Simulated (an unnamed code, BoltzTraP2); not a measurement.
# AlGaN2 (invented, alpha-NaFeO2 type): deformation potentials from strained cells

Wanted: volume and shear deformation potentials of AlGaN2 (invented, alpha-NaFeO2 type), with elastic constants from the same runs. The cell was relaxed beforehand at this level; its volume lies 4.5 % over that of the starting entry.

Program: the unnamed code. Level of theory: DFT PBEsol, scalar-relativistic, plane waves, PAW. Results are calculated unless marked as measured.

## 1. Set-up

The structure is trigonal, space group R-3m (No. 166). The conventional cell has a = 2.924 Å, b = 2.924 Å, c = 14.326 Å, α = 90.00°, β = 90.00°, γ = 120.00°. Nearest to Al lie 6 N at 2.04 Å. Ga has 6 N at 2.10 Å nearest. Nearest to N lie 3 Al at 2.04 Å and 3 Ga at 2.10 Å. Farther neighbours and most contacts between anions are not listed.

## 2. Tighter thresholds

The runs that follow take small differences, which need a base closer to rest than an ordinary relaxation gives.

Input file input.yaml:

```yaml
crystal:
  lattice:
    - [1.4621514193, 0.8441735155, 4.7754313566]
    - [-1.4621514193, 0.8441735155, 4.7754313566]
    - [0.0, -1.688347031, 4.7754313566]
  atoms:
    - { symbol: Al, position: [1.0, 0.0, 0.0] }
    - { symbol: Ga, position: [0.5, 0.5, 0.5] }
    - { symbol: "N", position: [0.253404161, 0.253404161, 0.253404161] }
    - { symbol: "N", position: [0.746595839, 0.746595839, 0.746595839] }
kpoints:
  mp_grid: { grid: [9, 9, 9] }
hamiltonian:
  xc: pbesol
scf:
  occupations: { method: fixed }
output:
  forces: true
  stress: true
  eigenvalues: true
relax:
  adjacent_minimum: "off"
  f_tol: 0.001
  max_steps: 60
  cell: { stress_tol: 0.01 }
```

Launch:

```console
> dft run input.yaml --threads 2 --pin off --max-ram 5120MiB --backend cpu --events-out ev --progress --plain --runs-dir out
```

Numbers of over 12 decimals in the logs are rounded to 6 here.

The program printed:

```text
[...]
cell:  # Å, volume = 35.3662 Å³
    - [1.462151, 0.844174, 4.7754313566]
    - [-1.462151, 0.844174, 4.7754313566]
    - [0.0, -1.688347, 4.7754313566]
  atoms:
    - { symbol: Al, position: [1.000000, -5.551115123125783e-17, 0.0] }
    - { symbol: Ga, position: [0.500000, 0.500000, 0.500000] }
    - { symbol: N, position: [0.253404, 0.253404, 0.253404] }
    - { symbol: N, position: [0.746596, 0.746596, 0.746596] }
[key lines of the parts left out:]
SCF converged after 7 iterations
Free energy (F): -5027.644607 eV
Fermi energy:    12.116960 eV
P = ⅓ Tr σ = 0.0040 GPa (0.040 kbar)
```

Elapsed: 6.2 s, on 2 threads of Arm Neoverse N1, shared host; peak memory 0.35 GiB; 12 s of CPU time.

Little changed from the start: no atom moved by 0.005 Å and no cell edge by 0.1 %.

Numbers from this step:

| Quantity | Value |
| --- | --- |
| free energy | -5027.6446 eV |
| pressure | 0.004044 GPa |
| energy per atom | -1256.9112 eV |
| volume per atom | 8.842 Å³ |
| VBM k | 0.3333, 0.4444, 0.4444 |
| CBM k | 0.1111, -0.4444, -0.4444 |
| gap on the ground-state mesh | 2.528 eV |
| direct gap on the ground-state mesh | 3.052 eV |

## 3. Effective masses

The curvature is taken from levels at small steps around each extremum, in 13 directions and at two step lengths.

input.yaml, the sections that differ from step 2:

```yaml
scf:
  occupations: { method: gaussian, width: 0.01 }
  n_extra_bands: 10
output:
  eigenvalues: true
  eigenstates:
    kpoints:
      - [0.0, -0.5, -0.5]
      - [0.001861669, -0.501861669, -0.5]
      - [0.001074835, -0.498925165, -0.50214967]
      - [0.006080268, -0.493919732, -0.493919732]
      - [0.002076422, -0.500556376, -0.501520046]
      - [0.000556376, -0.502076422, -0.498479954]
      - [0.005615798, -0.497017, -0.495700601]
      - [-0.002983, -0.505615798, -0.504299399]
      [... 151 more points cut here ...]
checkpoint:
  read: start.run
  write: ck
  compress: false
  write_wavefunctions: false
  write_every: 100000
# crystal, kpoints, hamiltonian: as in step 2
# relax: removed
```

The program printed:

```text
Warning: checkpoint.read: basis.xc_grid differs: saved 2, current 1 (points along each axis for each point of the dense box; where the key is left out runs that use forces, runs that use the stress, dielectric runs by a finite field, finite-displacement phonons, runs of phonons.displacement_patterns under a GGA or a meta-GGA, phonons by method: dfpt, dielectric runs by the response, runs on support functions, runs on [...]
[...]
--- Band table (eV; the first three rows and the last of 85) ---
  k-point 0: bands = [... 9 lower, 11.5334, 11.9229, 11.9383, 11.9383, 15.9213, 17.4943, 22.0731, 22.0731, ... 6 higher]
  k-point 1: bands = [... 9 lower, 10.9372, 11.3275, 11.7350, 11.9142, 16.7406, 18.3558, 20.7687, 22.5233, ... 6 higher]
  k-point 2: bands = [... 9 lower, 9.0895, 10.8608, 11.2572, 11.5432, 17.6025, 18.8375, 20.8342, 22.3090, ... 6 higher]
  k-point 84: bands = [... 9 lower, 10.5069, 11.0103, 11.4088, 12.0489, 18.2789, 18.8792, 21.5674, 22.1503, ... 6 higher]
[key lines of the parts left out:]
SCF converged after 6 iterations
Free energy (F): -5027.644614 eV
Fermi energy:    13.380767 eV
```

Elapsed: 6.1 s, on 2 threads; peak memory 0.34 GiB.

Numbers from this step:

```
gap                             : 2.317 eV
least direct gap at the extrema : 2.809 eV
```

Principal masses from central differences at 0.008 and 0.03 1/Å; none where several bands meet, where no mass tensor could be fitted or where the gap at the point is too small for a parabola. Band extrema:

| band | point | k1 | k2 | k3 | valleys in the zone | degeneracy | E - E_VBM (eV) | direct gap there (eV) | m1 (m_e) | m2 (m_e) | m3 (m_e) | DOS mass of one valley (m_e) | conductivity mass (m_e) | non-parabolicity (1/eV) |
| --- | --- | --- | --- | --- | --- | --- | --- | --- | --- | --- | --- | --- | --- | --- |
| conduction | F | 0 | -0.5 | -0.5 | 3 | 1 | 2.317 | 2.809 | 0.244 | 0.289 | 0.551 | 0.339 | 0.32 | - |
| valence | (0.3,0.39,0.39) | 0.3009 | 0.3877 | 0.3877 | 6 | 1 | 0 | 5.739 | 0.376 | 2.41 | 3.41 | 1.46 | 0.891 | - |
| valence | Γ-S_0 0.37 | 0 | 0.1267 | -0.1267 | 6 | 1 | -0.0109 | 5.61 | 0.322 | 1.66 | 2.67 | 1.13 | 0.736 | - |

The refined gap is 2.317 eV, 210 meV under the value on the ground-state mesh, which misses an extremum.

## 4. Strained cell: uniform, +0.5 %

Uniform scaling of the cell gives the volume potentials and the stiffness against it.

The cell differs from the one that the last finished run ended in (a 5.065 → 5.090 Å, b 5.065 → 5.090 Å, c 5.065 → 5.090 Å).

Input file input.yaml:

```yaml
crystal:
  lattice:
    - [1.4694621764, 0.8483943831, 4.7993085134]
    - [-1.4694621764, 0.8483943831, 4.7993085134]
    - [0.0, -1.6967887662, 4.7993085134]
  atoms:
    - { symbol: Al, position: [1.0, 0.0, 0.0] }
    - { symbol: Ga, position: [0.5, 0.5, 0.5] }
    - { symbol: "N", position: [0.253404161, 0.253404161, 0.253404161] }
    - { symbol: "N", position: [0.746595839, 0.746595839, 0.746595839] }
kpoints:
  mp_grid: { grid: [9, 9, 9] }
hamiltonian:
  xc: pbesol
scf:
  occupations: { method: gaussian, width: 0.01 }
  n_extra_bands: 7
output:
  forces: true
  stress: true
  eigenvalues: true
  eigenstates:
    kpoints:
      - [0.0, 0.5, 0.5]
      - [0.5, 0.0, 0.5]
      - [0.5, 0.5, 0.0]
      - [-0.300879868, -0.387728793, -0.387728793]
      - [-0.387728793, -0.300879868, -0.387728793]
      - [-0.387728793, -0.387728793, -0.300879868]
  write_potential: true
  volumetric_format: npy
relax:
  adjacent_minimum: "off"
  f_tol: 0.002
  max_steps: 30
```

The program printed:

```text
[...]
--- Relaxed structure (2 steps of the walk, 2 accepted, 0 SCFs on fresh bases) ---
  F+E_penalty+E_count = -5027.63853515 eV   max|allowed force component| = 9.851e-4 eV/Å
  atoms:
    - { symbol: Al, position: [1.0, -5.551115123125783e-17, 0.0] }
    - { symbol: Ga, position: [0.5, 0.5, 0.5] }
    - { symbol: N, position: [0.253400, 0.253400, 0.253400] }
    - { symbol: N, position: [0.746600, 0.746600, 0.746600] }
[key lines of the parts left out:]
SCF converged after 7 iterations
Free energy (F): -5027.638535 eV
Fermi energy:    13.085535 eV
P = ⅓ Tr σ = -3.5969 GPa (-35.969 kbar)
```

Wall time 7.2 s (2 threads); peak memory 0.35 GiB; 14 s of CPU time.

No atom moved by 0.005 Å in the relaxation.

From the run's Fermi level; bands 1 to 13 are filled. Levels at the listed points:

| k1 | k2 | k3 | band 11 (eV) | band 12 (eV) | band 13 (eV) | band 14 (eV) | band 15 (eV) | band 16 (eV) |
| --- | --- | --- | --- | --- | --- | --- | --- | --- |
| 0 | 0.5 | 0.5 | -4.03 | -1.718 | -1.675 | 1.01 | 4.003 | 5.272 |
| 0.5 | 0 | 0.5 | -4.03 | -1.718 | -1.675 | 1.01 | 4.003 | 5.272 |
| 0.5 | 0.5 | 0 | -4.03 | -1.718 | -1.675 | 1.01 | 4.003 | 5.272 |
| -0.3009 | -0.3877 | -0.3877 | -2.218 | -1.85 | -1.193 | 4.388 | 5.007 | 8.152 |
| -0.3877 | -0.3009 | -0.3877 | -2.218 | -1.85 | -1.193 | 4.388 | 5.007 | 8.152 |
| -0.3877 | -0.3877 | -0.3009 | -2.218 | -1.85 | -1.193 | 4.388 | 5.007 | 8.152 |

The pressure is -3.60 GPa.

## 5. Strained cell: uniform, -0.5 %

The same strain reversed: the difference of the two runs gives the linear term.

The cell differs from the one that the last finished run ended in (a 5.090 → 5.040 Å, b 5.090 → 5.040 Å, c 5.090 → 5.040 Å).

Edit input.yaml of step 4 so:

```diff
@@ -2,5 +2,5 @@
   lattice:
-    - [1.4694621764, 0.8483943831, 4.7993085134]
-    - [-1.4694621764, 0.8483943831, 4.7993085134]
-    - [0.0, -1.6967887662, 4.7993085134]
+    - [1.4548406622, 0.8399526479, 4.7515541998]
+    - [-1.4548406622, 0.8399526479, 4.7515541998]
+    - [0.0, -1.6799052959, 4.7515541998]
   atoms:
```

The program printed:

```text
[...]
Crystal: 4 atoms, lattice volume = 34.838 Å³
Basis set: ecut = 420 eV, 675 PW (Γ), FFT grids on a1−a2, a2, −a2+a3, exchange–correlation on 40×72×40 points (8 copies of the dense FFT grid, shifted against one another)
Bands: 20, of which v1, the nominal top of the filled ones, is band 13 counted from 1 (12 counted from 0)
Symmetry: 12 space group operations
[...]
--- Relaxed structure (2 steps of the walk, 2 accepted, 0 SCFs on fresh bases) ---
  F+E_penalty+E_count = -5027.63839903 eV   max|allowed force component| = 1.216e-3 eV/Å
  atoms:
    - { symbol: Al, position: [1.0, 0.0, 0.0] }
    - { symbol: Ga, position: [0.500000, 0.500000, 0.500000] }
    - { symbol: N, position: [0.253410, 0.253410, 0.253410] }
    - { symbol: N, position: [0.746590, 0.746590, 0.746590] }
[key lines of the parts left out:]
SCF converged after 6 iterations
Free energy (F): -5027.638399 eV
Fermi energy:    13.681649 eV
P = ⅓ Tr σ = 3.8633 GPa (38.633 kbar)
```

Run time: 7 s. Hardware: 2 threads; peak memory 0.35 GiB; 13 s of CPU time.

No atom moved by 0.005 Å in the relaxation.

From the run's Fermi level; bands 1 to 13 are filled. Levels at the listed points:

| k1 | k2 | k3 | band 11 (eV) | band 12 (eV) | band 13 (eV) | band 14 (eV) | band 15 (eV) | band 16 (eV) |
| --- | --- | --- | --- | --- | --- | --- | --- | --- |
| 0 | 0.5 | 0.5 | -4.238 | -1.856 | -1.809 | 1.126 | 4.043 | 5.156 |
| 0.5 | 0 | 0.5 | -4.238 | -1.856 | -1.809 | 1.126 | 4.043 | 5.156 |
| 0.5 | 0.5 | 0 | -4.238 | -1.856 | -1.809 | 1.126 | 4.043 | 5.156 |
| -0.3009 | -0.3877 | -0.3877 | -2.379 | -1.978 | -1.308 | 4.592 | 5.11 | 8.287 |
| -0.3877 | -0.3009 | -0.3877 | -2.379 | -1.978 | -1.308 | 4.592 | 5.11 | 8.287 |
| -0.3877 | -0.3877 | -0.3009 | -2.379 | -1.978 | -1.308 | 4.592 | 5.11 | 8.287 |

The pressure is 3.86 GPa.

## 6. Strained cell: along x, +0.5 %

A stretch along x gives the potentials and stresses for that axis.

Edit input.yaml of step 5 so:

```diff
@@ -2,5 +2,5 @@
   lattice:
-    - [1.4548406622, 0.8399526479, 4.7515541998]
-    - [-1.4548406622, 0.8399526479, 4.7515541998]
-    - [0.0, -1.6799052959, 4.7515541998]
+    - [1.4694621764, 0.8441735155, 4.7754313566]
+    - [-1.4694621764, 0.8441735155, 4.7754313566]
+    - [0.0, -1.688347031, 4.7754313566]
   atoms:
```

The program printed:

```text
[...]
Crystal: 4 atoms, lattice volume = 35.543 Å³
Basis set: ecut = 420 eV, 679 PW (Γ), FFT grids on a1−a2, a2, −a2+a3, exchange–correlation on 40×72×40 points (8 copies of the dense FFT grid, shifted against one another)
Bands: 20, of which v1, the nominal top of the filled ones, is band 13 counted from 1 (12 counted from 0)
Symmetry: 4 space group operations
[...]
--- Relaxed structure (3 steps of the walk, 3 accepted, 0 SCFs on fresh bases) ---
  F+E_penalty+E_count = -5027.64308972 eV   max|allowed force component| = 6.995e-4 eV/Å
  atoms:
    - { symbol: Al, position: [1.000000, 1.1102230246251565e-16, 5.551115123125783e-17] }
    - { symbol: Ga, position: [0.500000, 0.500000, 0.500000] }
    - { symbol: N, position: [0.253326, 0.253326, 0.253533] }
    - { symbol: N, position: [0.746674, 0.746674, 0.746467] }
[key lines of the parts left out:]
SCF converged after 6 iterations
Free energy (F): -5027.643090 eV
Fermi energy:    13.290693 eV
P = ⅓ Tr σ = -1.2191 GPa (-12.191 kbar)
```

The job ended after 22 s (2 threads; peak memory 0.41 GiB).

Hardly anything moved in the relaxation; the energy changed by under 0.2 meV an atom.

From the run's Fermi level; bands 1 to 13 are filled. Levels at the listed points:

| k1 | k2 | k3 | band 11 (eV) | band 12 (eV) | band 13 (eV) | band 14 (eV) | band 15 (eV) | band 16 (eV) |
| --- | --- | --- | --- | --- | --- | --- | --- | --- |
| 0 | 0.5 | 0.5 | -4.089 | -1.762 | -1.709 | 1.049 | 4.04 | 5.234 |
| 0.5 | 0 | 0.5 | -4.089 | -1.762 | -1.709 | 1.049 | 4.04 | 5.234 |
| 0.5 | 0.5 | 0 | -4.068 | -1.804 | -1.724 | 1.026 | 3.977 | 5.205 |
| -0.3009 | -0.3877 | -0.3877 | -2.282 | -1.919 | -1.242 | 4.443 | 5.009 | 8.147 |
| -0.3877 | -0.3009 | -0.3877 | -2.282 | -1.919 | -1.242 | 4.443 | 5.009 | 8.147 |
| -0.3877 | -0.3877 | -0.3009 | -2.317 | -1.896 | -1.265 | 4.436 | 4.995 | 8.218 |

## 7. Strained cell: along x, -0.5 %

The opposite sign, so that central differences cancel the even orders.

Edit input.yaml of step 6 so:

```diff
@@ -2,4 +2,4 @@
   lattice:
-    - [1.4694621764, 0.8441735155, 4.7754313566]
-    - [-1.4694621764, 0.8441735155, 4.7754313566]
+    - [1.4548406622, 0.8441735155, 4.7754313566]
+    - [-1.4548406622, 0.8441735155, 4.7754313566]
     - [0.0, -1.688347031, 4.7754313566]
```

The program printed:

```text
[...]
Crystal: 4 atoms, lattice volume = 35.189 Å³
Basis set: ecut = 420 eV, 675 PW (Γ), FFT grids on a1−a2, a2, −a2+a3, exchange–correlation on 40×72×40 points (8 copies of the dense FFT grid, shifted against one another)
Bands: 20, of which v1, the nominal top of the filled ones, is band 13 counted from 1 (12 counted from 0)
Symmetry: 4 space group operations
[...]
--- Relaxed structure (3 steps of the walk, 3 accepted, 0 SCFs on fresh bases) ---
  F+E_penalty+E_count = -5027.64306281 eV   max|allowed force component| = 5.677e-4 eV/Å
  atoms:
    - { symbol: Al, position: [1.0, 0.0, -5.551115123125783e-17] }
    - { symbol: Ga, position: [0.5, 0.5, 0.5] }
    - { symbol: N, position: [0.253484, 0.253484, 0.253267] }
    - { symbol: N, position: [0.746516, 0.746516, 0.746733] }
[key lines of the parts left out:]
SCF converged after 6 iterations
Free energy (F): -5027.643063 eV
Fermi energy:    13.489819 eV
P = ⅓ Tr σ = 1.2679 GPa (12.679 kbar)
```

Elapsed: 22 s, on 2 threads; peak memory 0.41 GiB.

Hardly anything moved in the relaxation; the energy changed by under 0.2 meV an atom.

From the run's Fermi level; bands 1 to 13 are filled. Levels at the listed points:

| k1 | k2 | k3 | band 11 (eV) | band 12 (eV) | band 13 (eV) | band 14 (eV) | band 15 (eV) | band 16 (eV) |
| --- | --- | --- | --- | --- | --- | --- | --- | --- |
| 0 | 0.5 | 0.5 | -4.169 | -1.83 | -1.79 | 1.068 | 3.988 | 5.177 |
| 0.5 | 0 | 0.5 | -4.169 | -1.83 | -1.79 | 1.068 | 3.988 | 5.177 |
| 0.5 | 0.5 | 0 | -4.124 | -1.786 | -1.778 | 1.087 | 4.05 | 5.21 |
| -0.3009 | -0.3877 | -0.3877 | -2.327 | -1.926 | -1.276 | 4.516 | 5.088 | 8.274 |
| -0.3877 | -0.3009 | -0.3877 | -2.327 | -1.926 | -1.276 | 4.516 | 5.088 | 8.274 |
| -0.3877 | -0.3877 | -0.3009 | -2.296 | -1.949 | -1.252 | 4.524 | 5.103 | 8.204 |

[end of part 1 of 2]

[Launcher and loader lines and one remark on files are left out of these logs.]

[Logs are printed without paths, hosts, clocks, repeated set-up lines and the standing remarks that a program may print on its own settings, such as how far it seeks lower states.]

[Hosts, paths, dates, database ids (printed as entryN), source tags and the programs' standing remarks are cut or masked in the printed files.]
